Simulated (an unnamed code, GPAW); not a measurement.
# Ballistic transport through benzene-1,3-dithiol between two Cu chains, from relaxation to T(E), part 2 of 3

How well does benzene-1,3-dithiol between two Cu chains conduct once its atoms have relaxed, and how much do cheaper levels lose?

GPAW 26.7.0 and the unnamed code; unnamed-code plane waves; relaxation of the junction with the lead ends held (the session's first sound run).

So far. Step 2 (Relaxation): The relaxation lowered the energy of the cell by 3.05 eV.

**3. Plane waves, PBE**

A plane-wave run comes first: its basis does not favour the atoms, so it serves as the reference for the orbital bases.

This step: unnamed-code plane waves; Landauer transmission by layers, zero bias (unnamed code).

input.yaml

```yaml
crystal:
  lattice:
    - [18.2123054176, 0.0, 0.0]
    - [0.0, 9.4101444134, 0.0]
    - [0.0, 0.0, 30.6778005739]
  atoms:
    - { symbol: Cu, position: [0.5, 0.5, 0.0374863901] }
    - { symbol: Cu, position: [0.5, 0.5, 0.1124591703] }
    - { symbol: Cu, position: [0.5, 0.5, 0.1874319505] }
    - { symbol: Cu, position: [0.5, 0.5, 0.2624047308] }
    - { symbol: Cu, position: [0.5345079756, 0.625963667, 0.3270464532] }
    - { symbol: Cu, position: [0.4475903989, 0.4442004754, 0.3329113153] }
    - { symbol: S, position: [0.4650210837, 0.6029693773, 0.3858518354] }
    - { symbol: H, position: [0.6130684867, 0.4860869392, 0.4084288971] }
    - { symbol: C, position: [0.507594036, 0.5444501822, 0.4358025586] }
    - { symbol: C, position: [0.5801971335, 0.4955097892, 0.4379675767] }
    - { symbol: H, position: [0.4094848775, 0.5971031039, 0.4721355191] }
    - { symbol: C, position: [0.4656717728, 0.5575945873, 0.473904963] }
    - { symbol: C, position: [0.6097509679, 0.4600425432, 0.4785615423] }
    - { symbol: H, position: [0.6662765089, 0.4222079901, 0.4804519963] }
    - { symbol: C, position: [0.5685372102, 0.472294428, 0.516673947] }
    - { symbol: C, position: [0.4955635277, 0.5212527988, 0.5149834281] }
    - { symbol: H, position: [0.5924696475, 0.4436965266, 0.5480357764] }
    - { symbol: S, position: [0.4368253048, 0.5368766475, 0.5605682332] }
    - { symbol: Cu, position: [0.4887994146, 0.5363000635, 0.6228355389] }
    - { symbol: Cu, position: [0.5270220616, 0.6598800394, 0.6837194063] }
    - { symbol: Cu, position: [0.5, 0.5, 0.7375952692] }
    - { symbol: Cu, position: [0.5, 0.5, 0.8125680495] }
    - { symbol: Cu, position: [0.5, 0.5, 0.8875408297] }
    - { symbol: Cu, position: [0.5, 0.5, 0.9625136099] }
kpoints:
  mp_grid: { grid: [1, 1, 3] }
hamiltonian:
  xc: pbe
scf:
  occupations: { method: fermi_dirac, width: 0.1 }
output:
  transmission:
    leads: [[0, 1]]
    e_range: [-2, 2]
    de: 0.025
    kmesh: [1, 1]
    reduced_basis: true
  write_potential: true
  write_density: true
  volumetric_format: npy
  elf: true
```

Launch:

```sh
$ dft run input.yaml --threads 4 --pin off --max-ram 8192MiB --backend cpu --events-out ev --progress --plain --runs-dir out
```

Numbers of over 12 decimals in the logs are rounded to 6 here.

What it wrote:

```text
Engine: dft, aarch64-unknown-linux-gnu
Pseudopotentials: kind: paw
Pseudopotential: Cu, paw, valence charge 19, recommended cutoff 420 eV (normal), Cu.paw
Pseudopotential: S, paw, valence charge 6, recommended cutoff 420 eV (normal), S.paw
Pseudopotential: H, paw, valence charge 1, recommended cutoff 420 eV (normal), H.paw
Pseudopotential: C, paw, valence charge 4, recommended cutoff 420 eV (normal), C.paw
Functional definition: PBE
  parameter kappa = 0.804
  parameter beta = 0.066725
  exchange = pbe_x(kappa = kappa, mu = beta*pi^2/3)
  correlation = pbe_c(beta = beta)
Crystal: 24 atoms, lattice volume = 5257.574 Å³
Basis set: ecut = 420 eV, 102825 PW (Γ)
Bands: 161, of which v1, the nominal top of the filled ones, is band 134 counted from 1 (133 counted from 0)
Symmetry: 1 space group operations
Space group: P1 (ITA 1), of the structure as read, at distance tolerance 1.7e-4 Å
k-points: 2 of 3 (time reversal used)
Non-local potential: Cu, projectors of the file, l = 0: 3, l = 1: 2, l = 2: 3, l = 3: 1
Non-local potential: S, projectors of the file, l = 0: 2, l = 1: 2, l = 2: 2
Non-local potential: H, projectors of the file, l = 0: 2, l = 1: 1
Non-local potential: C, projectors of the file, l = 0: 2, l = 1: 2, l = 2: 1
PAW form: soft (Blöchl's): semilocal exchange-correlation on the pseudo side does not see the compensation charge
PAW one-centre angular grid: Cu, 590 points (default); XC on 64 Gauss nodes
PAW one-centre angular grid: S, 110 points (default); XC on 64 Gauss nodes
PAW one-centre angular grid: H, 110 points (default); XC on 64 Gauss nodes
PAW one-centre angular grid: C, 110 points (default); XC on 64 Gauss nodes
Initial density: superposition of atomic densities (neutral atoms: chi_scale 0, normalization atom), corrected by the library's trained network
Initial wavefunctions: pseudopotential atomic-orbital guess
Functional: x = pbe(κ = 0.804, μ = 0.219515), c = pbe(β = 0.066725)
SCF iter   1: F=—  HF=-82853.671433 eV  |F-HF|=—  |Δ(HF+E_count)|=         —  Δρ=3.44e-3  dr2=2.00e0  ethr=1.77e-3  ⟨swp⟩=9.0  Hψ=1513  notcnv=0  defer=20
preconditioner: auto → LDOS  [insulator: Δε(μ)=0.381 eV  Ē_g=6.077 eV  σ=0.100 eV  W_gap=0.69  n_scr=416 (ndim 8)  ℏωp=6.7 eV  f_vac=0.864  D(μ)=7.94/eV (n_scr^D=10)  ε∞_Penn≈2.2  β→1.0]
SCF iter   2: F=—  HF=-82853.549469 eV  |F-HF|=—  |Δ(HF+E_count)|=   1.22e-1  Δρ=3.49e-3  dr2=7.90e-1  ethr=7.47e-4  ⟨swp⟩=3.0  Hψ=586  notcnv=0  defer=23
SCF iter   3: F=—  HF=-82853.501374 eV  |F-HF|=—  |Δ(HF+E_count)|=   4.81e-2  Δρ=1.62e-3  dr2=1.27e-1  ethr=2.95e-4  ⟨swp⟩=2.0  Hψ=498  notcnv=0  defer=23
SCF iter   4: F=—  HF=-82853.512794 eV  |F-HF|=—  |Δ(HF+E_count)|=   1.14e-2  Δρ=9.74e-4  dr2=3.63e-2  ethr=4.75e-5  ⟨swp⟩=2.0  Hψ=573  notcnv=0  defer=23
SCF iter   5: F=—  HF=-82853.518756 eV  |F-HF|=—  |Δ(HF+E_count)|=   5.96e-3  Δρ=4.83e-4  dr2=1.05e-2  ethr=1.35e-5  ⟨swp⟩=2.0  Hψ=419  notcnv=0  defer=23
SCF iter   6: F=—  HF=-82853.520568 eV  |F-HF|=—  |Δ(HF+E_count)|=   1.81e-3  Δρ=1.79e-4  dr2=2.07e-3  ethr=3.92e-6  ⟨swp⟩=2.5  Hψ=465  notcnv=0  defer=23
SCF iter   7: F=—  HF=-82853.522162 eV  |F-HF|=—  |Δ(HF+E_count)|=   1.59e-3  Δρ=8.34e-5  dr2=3.98e-4  ethr=7.73e-7  ⟨swp⟩=2.0  Hψ=404  notcnv=0  defer=23
SCF iter   8: F=—  HF=-82853.522364 eV  |F-HF|=—  |Δ(HF+E_count)|=   2.02e-4  Δρ=3.42e-5  dr2=6.47e-5  ethr=1.48e-7  ⟨swp⟩=2.0  Hψ=455  notcnv=0  defer=23
SCF iter   9: F=—  HF=-82853.522640 eV  |F-HF|=—  |Δ(HF+E_count)|=   2.76e-4  Δρ=1.71e-5  dr2=1.96e-5  ethr=2.41e-8  ⟨swp⟩=2.0  Hψ=466  notcnv=0  defer=23
SCF iter  10: F=—  HF=-82853.522698 eV  |F-HF|=—  |Δ(HF+E_count)|=   5.80e-5  Δρ=1.01e-5  dr2=5.91e-6  ethr=7.32e-9  ⟨swp⟩=2.0  Hψ=429  notcnv=0  defer=23
SCF iter  11: F=—  HF=-82853.522714 eV  |F-HF|=—  |Δ(HF+E_count)|=   1.60e-5  Δρ=4.77e-6  dr2=1.38e-6  ethr=2.21e-9  ⟨swp⟩=2.0  Hψ=399  notcnv=0  defer=23
SCF iter  12: F=—  HF=-82853.522725 eV  |F-HF|=—  |Δ(HF+E_count)|=   1.12e-5  Δρ=2.42e-6  dr2=3.36e-7  ethr=5.13e-10  ⟨swp⟩=2.0  Hψ=463  notcnv=0  defer=23
SCF iter  13: F=—  HF=-82853.522729 eV  |F-HF|=—  |Δ(HF+E_count)|=   3.85e-6  Δρ=1.59e-6  dr2=1.40e-7  ethr=3.73e-11  ⟨swp⟩=19.0  Hψ=1344  notcnv=0
SCF iter  14: F=-82853.522731 eV  HF=-82853.522730 eV  |F-HF|=8.41e-7  |Δ(HF+E_count)|=   1.44e-6  Δρ=1.05e-6  dr2=7.14e-8  ethr=3.73e-11  ⟨swp⟩=7.0  Hψ=775  notcnv=0
SCF 1 converged in 14 iterations: F = -82853.522731 eV  dr2 = 7.14e-8
[...]
WARN: The output density's exchange-correlation potential varies sharply where the density is thin. Do not read a vacuum level from v_tot or v_xc, or from such a field of the output density. On a cell that repeats whose density bears no net charge and no dipole along the vacuum's axis use v_es (v_loc + v_h of the components); under efield.dipole_correction with no amplitude use v_es + v_field, which holds any externa [...]
SCF converged after 14 iterations
Free energy (F): -82853.522731 eV
Harris-Foulkes:  -82853.522730 eV  (|F-HF|=8.41e-7)
Internal energy: -82853.137664 eV  (E = F + TS)
E sigma→0 (E₀):  -82853.330198 eV
Entropy (-TS):   -0.385067 eV (-16.044 meV/atom)
Fermi energy:    -4.047503 eV
--- Per-component energies (eV) ---
  E_band       = -9161.301768
  E_kinetic    = 4405.884529
  E_local      = -161212.617370  (includes V_loc(G=0)·N_el)
  E_nonlocal   = 5024.782767
  E_hartree    = 75101.688783
  E_xc         = -1549.449492
  E_vxc        = -1903.770200  (∫ρ·V_xc dr)
  E_paw        = -21862.866578  (= ΣΔE_a)
  E_vpaw       = -5678.946787  (= ΣTr[D̂ρ^β])
  E_aug_tail   = -0.002059  (compensation charges beyond the density's cutoff)
  E_ewald      = 17239.441755
  E_smearing   = -0.385067  (= −TS)
  E_closure    = 0.000000  (closes the sum)
  Σ components = -82853.522731   (vs F -82853.522731, Δ=0.00e0)
--- Band table (eV) ---
  k-point 0: bands = [... 130 lower, -4.3455, -4.3157, -4.3084, -4.2896, -3.9541, -3.3181, -3.0006, -2.3792, ... 23 higher]
  k-point 1: bands = [... 130 lower, -4.3454, -4.3147, -4.3085, -4.2928, -3.9783, -3.2911, -3.0028, -2.3968, ... 23 higher]
Error: transmission: the layers need 7.15 GiB and 6.59 GiB are left: raise the memory limit; a lower cutoff, a narrower range of energies or a smaller cross-section takes less, and so, most of all in a narrow cell, do fewer energies or wavevectors
```

It took 9.1 min on 4 threads of Arm Neoverse N1, shared host; peak memory 5.6 GiB.

The run ended with an error after its SCF cycle had converged; no result of it is taken.

The program's message: “Error: transmission: the layers need 7.15 GiB and 6.59 GiB are left: raise the memory limit; a lower cutoff, a narrower range of energies or a smaller cross-section takes less, and so, most of all in …”

**4. GPAW, dzp**

The script solves lead and junction separately, takes H and S in the orbital basis, and joins semi-infinite leads through their self-energies; the dzp basis is the working standard.

This step: GPAW LCAO, PAW setups; Landauer transmission from Green's functions with principal layers (ASE), zero bias (GPAW 26.7.0).

run.py

```python
import json
import numpy as np
from ase import Atoms
from ase.transport.calculators import TransportCalculator
from gpaw import GPAW, FermiDirac
from gpaw.lcao.tools import get_lcao_hamiltonian
from scipy.linalg import eigh

# The junction with lead layers at both ends, along the third cell vector
device = Atoms(
    ['Cu', 'Cu', 'Cu', 'Cu', 'Cu', 'Cu', 'S', 'H', 'C', 'C', 'H', 'C', 'C', 'H', 'C', 'C', 'H', 'S', 'Cu', 'Cu', 'Cu', 'Cu', 'Cu', 'Cu'],
    positions=[
        [9.10615, 4.70507, 1.15000],
        [9.10615, 4.70507, 3.45000],
        [9.10615, 4.70507, 5.75000],
        [9.10615, 4.70507, 8.05000],
        [9.73462, 5.89041, 10.03307],
        [8.15165, 4.17999, 10.21299],
        [8.46911, 5.67403, 11.83709],
        [11.16539, 4.57415, 12.52970],
        [9.24446, 5.12335, 13.36946],
        [10.56673, 4.66282, 13.43588],
        [7.45766, 5.61883, 14.48408],
        [8.48096, 5.24705, 14.53836],
        [11.10497, 4.32907, 14.68122],
        [12.13443, 3.97304, 14.73921],
        [10.35437, 4.44436, 15.85042],
        [9.02535, 4.90506, 15.79856],
        [10.79024, 4.17525, 16.81253],
        [7.95560, 5.05209, 17.19700],
        [8.90216, 5.04666, 19.10722],
        [9.59829, 6.20957, 20.97501],
        [9.10615, 4.70507, 22.62780],
        [9.10615, 4.70507, 24.92780],
        [9.10615, 4.70507, 27.22780],
        [9.10615, 4.70507, 29.52780]],
    cell=[[18.21231, 0.0, 0.0], [0.0, 9.41014, 0.0], [0.0, 0.0, 30.6778]],
    pbc=True)

# One principal layer of the lead: the first 3 atoms of the device
lead = Atoms(
    ['Cu', 'Cu', 'Cu'],
    positions=[
        [9.10615, 4.70507, 1.15000],
        [9.10615, 4.70507, 3.45000],
        [9.10615, 4.70507, 5.75000]],
    cell=[[18.21231, 0.0, 0.0], [0.0, 9.41014, 0.0], [0.0, 0.0, 6.9]],
    pbc=True)

settings = dict(mode='lcao', basis='dzp', xc='PBE', h=0.2,
                occupations=FermiDirac(0.1), maxiter=250,
                mixer=dict(beta=0.1, nmaxold=8, weight=100.0),
                convergence=dict(density=0.0001))
energies = np.arange(-2, 2 + 1e-9, 0.025)
eta = 0.0001
n1, n2 = 1, 1
# k and -k transmit alike, so half of the mesh across the current serves
mesh = [(i, j) for i in range(n1) for j in range(n2) if (i, j) <= (-i % n1, -j % n2)]
weights = np.array([1 if (i, j) == (-i % n1, -j % n2) else 2 for i, j in mesh]) / (n1 * n2)

# [... helper functions left out ...]
fermi_lead = ground_state(lead, (1, 1, 16), 'lead.txt')
fermi_device = ground_state(device, (1, 1, 3), 'device.txt')
# [... loop over the mesh left out, but for ...]
        # Shift the lead onto the potential of the device's first layer
        shift = ((H[:, 0, 0] - H0[:, 0, 0]) / S0[0, 0]).real.mean()
# [...]
kT = 8.617333e-5 * 300
bias = [0.1, 0.2, 0.5, 1.0, 1.5, 2.0]
# [... integrals and printing left out ...]
```

Launch:

```sh
$ OMP_NUM_THREADS=1 OPENBLAS_NUM_THREADS=1 python run.py
```

What it wrote:

```text
basis functions: device 304, principal layer 45
Fermi level: lead -4.0978 eV, device -3.6759 eV; lead shifted by -0.0346 eV
largest coupling past the next layer 4.59e-05 eV, largest misfit of the first layer 0.117 eV
  E-E_F (eV)   T (one spin)  channels
    -2.000    8.9102e-03    1.0000
    -1.975    1.6357e-04    1.0000
    -1.950    2.7752e-04    1.0000
    -1.925    1.7799e-03    1.0000
    -1.900    7.3645e-03    1.0000
    -1.875    5.9606e-02    1.0000
    -1.850    1.9187e-02    1.0000
    -1.825    2.9741e-03    1.0000
    -1.800    4.1859e-04    1.0000
    -1.775    1.8845e-04    1.0000
    -1.750    2.0359e-02    3.0000
    -1.725    3.8157e-02    3.0000
    -1.700    2.5321e-02    3.0000
    -1.675    3.5097e-02    3.0000
    -1.650    3.3911e-01    3.0000
    -1.625    2.1414e-01    3.0000
[...]
1.825    8.2866e-04    1.0000
     1.850    8.0101e-04    1.0000
     1.875    7.7323e-04    1.0000
     1.900    7.4529e-04    1.0000
     1.925    7.1714e-04    1.0000
     1.950    6.8871e-04    1.0000
     1.975    6.5994e-04    1.0000
     2.000    6.3073e-04    1.0000
conductance at 300 K: 0.0096995 G0 a cell; thermopower -1.073 uV/K
current from the zero-bias T(E) at 0.1 V: 0.074757 uA
current from the zero-bias T(E) at 0.2 V: 0.14699 uA
current from the zero-bias T(E) at 0.5 V: 0.32841 uA
current from the zero-bias T(E) at 1.0 V: 0.70873 uA
current from the zero-bias T(E) at 1.5 V: 1.1545 uA
current from the zero-bias T(E) at 2.0 V: 3.4278 uA
```

This step gave:

| Item | Value |
| --- | --- |
| conductance | 0.009700 G₀ |
| largest coupling past the next principal layer | 4.59e-5 eV |
| largest misfit of the first principal layer | 0.1167 eV |
| shift that aligns the lead | -0.03458 eV |
| basis functions of the junction | 304 |
| basis functions of a principal layer | 45 |
| transmission at the Fermi level (one spin) | 0.009832 |
| open channels of the lead at the Fermi level (one spin) | 1 |

One spin. The transmission, zone mean by energy, zero at the Fermi level:

```tsv
energy (eV)	transmission, zone mean
-2.000	0.00891
-1.900	0.00736
-1.875	0.0596
-1.800	4.2e-4
-1.700	0.0253
-1.650	0.339
-1.600	0.160
-1.550	0.276
-1.500	0.256
-1.400	0.0991
-1.300	0.0362
-1.225	0.129
-1.200	0.0517
-1.100	0.0407
-1.000	0.0836
-0.900	0.268
-0.800	0.0350
-0.700	0.0213
-0.600	0.0146
-0.500	0.0129
-0.400	0.0135
-0.300	0.0152
-0.200	0.00452
-0.100	0.00912
0.000	0.00983
0.100	0.00940
0.200	0.00856
0.300	0.00762
0.400	0.00672
0.500	0.00591
0.600	0.00523
0.700	0.00470
0.800	0.00433
0.900	0.00432
1.000	0.00611
1.100	1.5e-5
1.200	0.00113
1.300	0.00130
1.400	0.00126
1.500	0.00118
1.600	0.00107
1.700	9.7e-4
1.800	8.6e-4
1.900	7.5e-4
2.000	6.3e-4
```

Crossings of the lead's bands, unfolded to its shortest repeat. Table of open channels, zone mean by energy, zero at the Fermi level:

```tsv
energy (eV)	open channels, zone mean
-2.000	1
-1.800	1
-1.600	3
-1.400	3
-1.200	4
-1.000	4
-0.800	6
-0.600	6
-0.400	4
-0.200	3
0.000	1
0.200	1
0.400	1
0.600	1
0.800	1
1.000	1
1.200	1
1.400	1
1.600	1
1.800	1
2.000	1
```

Not self-consistent under bias; the bias window is split evenly. Current through one cell, from the zero-bias transmission against bias:

```tsv
bias (V)	current through one cell, from the zero-bias transmission (μA)
0.100	0.0748
0.200	0.147
0.500	0.328
1.000	0.709
1.500	1.15
2.000	3.43
```

Table of transmission of the three most open eigenchannels by energy, zero at the Fermi level:

```tsv
energy (eV)	channel 1	channel 2	channel 3
-2.000	0.00891	0	0
-1.900	0.00736	0	0
-1.800	4.2e-4	4.1e-12	0
-1.700	0.0252	1.5e-4	3.8e-7
-1.600	0.138	0.0216	1.5e-6
-1.500	0.217	0.0388	6.4e-6
-1.400	0.0883	0.0109	1.1e-6
-1.300	0.0220	0.0142	3.1e-6
-1.200	0.0339	0.0178	5.7e-6
-1.100	0.0396	0.00109	4.7e-7
-1.000	0.0796	0.00401	3.4e-7
-0.900	0.246	0.0220	8.8e-7
-0.800	0.0245	0.0105	3.7e-7
-0.700	0.0213	7.3e-5	1.7e-7
-0.600	0.0146	1.5e-5	6.0e-8
-0.500	0.0129	2.4e-6	1.5e-8
-0.400	0.0135	2.3e-6	1.1e-8
-0.300	0.0152	2.3e-5	6.6e-9
-0.200	0.00437	1.5e-4	1.7e-9
-0.100	0.00912	0	0
0.000	0.00983	0	0
0.100	0.00940	0	0
0.200	0.00856	0	0
0.300	0.00762	0	0
0.400	0.00672	0	0
0.500	0.00591	0	0
0.600	0.00523	0	0
0.700	0.00470	0	0
0.800	0.00433	0	0
0.900	0.00432	0	0
1.000	0.00611	0	0
1.100	1.5e-5	0	0
1.200	0.00113	0	0
1.300	0.00130	0	0
1.400	0.00126	0	0
1.500	0.00118	0	0
1.600	0.00107	0	0
1.700	9.7e-4	0	0
1.800	8.6e-4	0	0
1.900	7.5e-4	0	0
2.000	6.3e-4	0	0
```

Couplings past the next layer reach 4.6e-5 eV, small enough to drop; the matrix elements of the cell's first layer differ from the bulk lead's by up to 0.12 eV. That layer keeps its own values in the calculation, and only beyond it is the lead taken as perfect. The Fermi levels of lead and junction count from different zeros of potential, one for each periodic cell; with both set to zero, the small remaining shift is what aligns them. By hand: G = 0.009700 × 77.48 μS = 0.752 μS, a resistance of 1331 kΩ; at 0.1 V a linear junction would pass 0.0752 μA, and the integral over the bias window gives 0.0748 μA.

**5. GPAW, szp: basis = "szp(dzp)"**

The second zeta is dropped, the polarisation orbitals stay.

Edit run.py of step 4 so:

```diff
@@ -49,3 +49,3 @@
 
-settings = dict(mode='lcao', basis='dzp', xc='PBE', h=0.2,
+settings = dict(mode='lcao', basis='szp(dzp)', xc='PBE', h=0.2,
                 occupations=FermiDirac(0.1), maxiter=250,
```

What it wrote:

```text
basis functions: device 196, principal layer 27
Fermi level: lead -4.1466 eV, device -3.8333 eV; lead shifted by -0.0284 eV
largest coupling past the next layer 4.61e-05 eV, largest misfit of the first layer 0.140 eV
  E-E_F (eV)   T (one spin)  [channel counts left out]
    -2.000    2.3260e-03
    -1.975    4.8386e-03
    -1.950    1.6244e-02
    -1.925    2.2492e-02
    -1.900    3.6234e-03
    -1.875    6.2908e-04
    -1.850    1.0228e-07
    -1.825    4.6969e-03
    -1.800    1.9154e-02
    -1.775    6.4731e-03
    -1.750    1.2780e-03
    -1.725    6.1563e-03
    -1.700    5.1493e-02
    -1.675    2.5255e-02
    -1.650    1.6220e-02
    -1.625    1.5235e-02
[...]
1.825    1.9539e-03
     1.850    1.9726e-03
     1.875    1.9933e-03
     1.900    2.0162e-03
     1.925    2.0416e-03
     1.950    2.0698e-03
     1.975    2.1011e-03
     2.000    2.1357e-03
conductance at 300 K: 0.016069 G0 a cell; thermopower 7.484 uV/K
current from the zero-bias T(E) at 0.1 V: 0.12433 uA
current from the zero-bias T(E) at 0.2 V: 0.24742 uA
current from the zero-bias T(E) at 0.5 V: 0.63155 uA
current from the zero-bias T(E) at 1.0 V: 1.037 uA
current from the zero-bias T(E) at 1.5 V: 1.4305 uA
current from the zero-bias T(E) at 2.0 V: 2.3923 uA
```

This step gave:

* conductance: 0.01607 G₀
* largest coupling past the next principal layer: 4.61e-5 eV
* largest misfit of the first principal layer: 0.1399 eV
* shift that aligns the lead: -0.02841 eV
* basis functions of the junction: 196
* basis functions of a principal layer: 27
* transmission at the Fermi level (one spin): 0.01611

One spin. The transmission, zone mean by energy, zero at the Fermi level:

```tsv
energy (eV)	transmission, zone mean
-2.000	0.00233
-1.900	0.00362
-1.800	0.0192
-1.700	0.0515
-1.600	0.0238
-1.550	0.582
-1.500	0.133
-1.400	0.105
-1.300	0.0369
-1.200	0.0195
-1.125	0.205
-1.100	0.0237
-1.000	0.0219
-0.900	0.0382
-0.850	0.142
-0.800	0.0264
-0.700	0.0195
-0.600	0.00931
-0.500	0.00549
-0.400	0.00314
-0.300	0.0268
-0.200	0.0211
-0.100	0.0176
0.000	0.0161
0.100	0.0143
0.200	0.0125
0.300	0.0109
0.400	0.00949
0.500	0.00833
0.600	0.00741
0.700	0.00670
0.800	0.00627
0.900	0.00621
1.000	0.00709
1.100	0.0168
1.150	0.103
1.200	1.6e-6
1.300	0.00112
1.400	0.00158
1.500	0.00175
1.600	0.00183
1.700	0.00188
1.800	0.00194
1.900	0.00202
2.000	0.00214
```

Not self-consistent under bias; the bias window is split evenly. Table of current through one cell, from the zero-bias transmission by bias:

```tsv
bias (V)	current through one cell, from the zero-bias transmission (μA)
0.100	0.124
0.200	0.247
0.500	0.632
1.000	1.04
1.500	1.43
2.000	2.39
```

Table of transmission of the three most open eigenchannels by energy, zero at the Fermi level:

```tsv
energy (eV)	channel 1	channel 2	channel 3
-2.000	0.00233	0	0
-1.900	0.00362	0	0
-1.800	0.0192	7.9e-12	0
-1.700	0.0514	1.3e-4	7.8e-8
-1.600	0.0187	0.00519	1.7e-7
-1.500	0.130	0.00301	4.6e-6
-1.400	0.102	0.00275	6.0e-6
-1.300	0.0347	0.00227	7.5e-6
-1.200	0.0149	0.00459	9.9e-6
-1.100	0.0155	0.00818	3.9e-6
-1.000	0.0211	8.5e-4	6.8e-8
-0.900	0.0324	0.00583	8.1e-7
-0.800	0.0216	0.00482	9.6e-7
-0.700	0.0191	3.2e-4	2.0e-7
-0.600	0.00928	3.7e-5	5.4e-8
-0.500	0.00543	6.2e-5	1.0e-8
-0.400	0.00263	5.1e-4	3.3e-9
-0.300	0.0265	3.0e-4	1.9e-9
-0.200	0.0210	6.3e-5	5.2e-10
-0.100	0.0176	0	0
0.000	0.0161	0	0
0.100	0.0143	0	0
0.200	0.0125	0	0
0.300	0.0109	0	0
0.400	0.00949	0	0
0.500	0.00833	0	0
0.600	0.00741	0	0
0.700	0.00670	0	0
0.800	0.00627	0	0
0.900	0.00621	0	0
1.000	0.00709	0	0
1.100	0.0168	0	0
1.200	1.6e-6	0	0
1.300	0.00112	0	0
1.400	0.00158	0	0
1.500	0.00175	0	0
1.600	0.00183	0	0
1.700	0.00188	0	0
1.800	0.00194	0	0
1.900	0.00202	0	0
2.000	0.00214	0	0
```

The conductance, 0.0161 G₀, lies 66 % above that of the dzp run.

(Part 2 of 3 ends here.)

[Logs are printed without paths, hosts, clocks, repeated set-up lines and the standing remarks that a program may print on its own settings, such as how far it seeks lower states.]

[Hosts, paths, dates, database ids (printed as entryN), source tags and the programs' standing remarks are cut or masked in the printed files.]
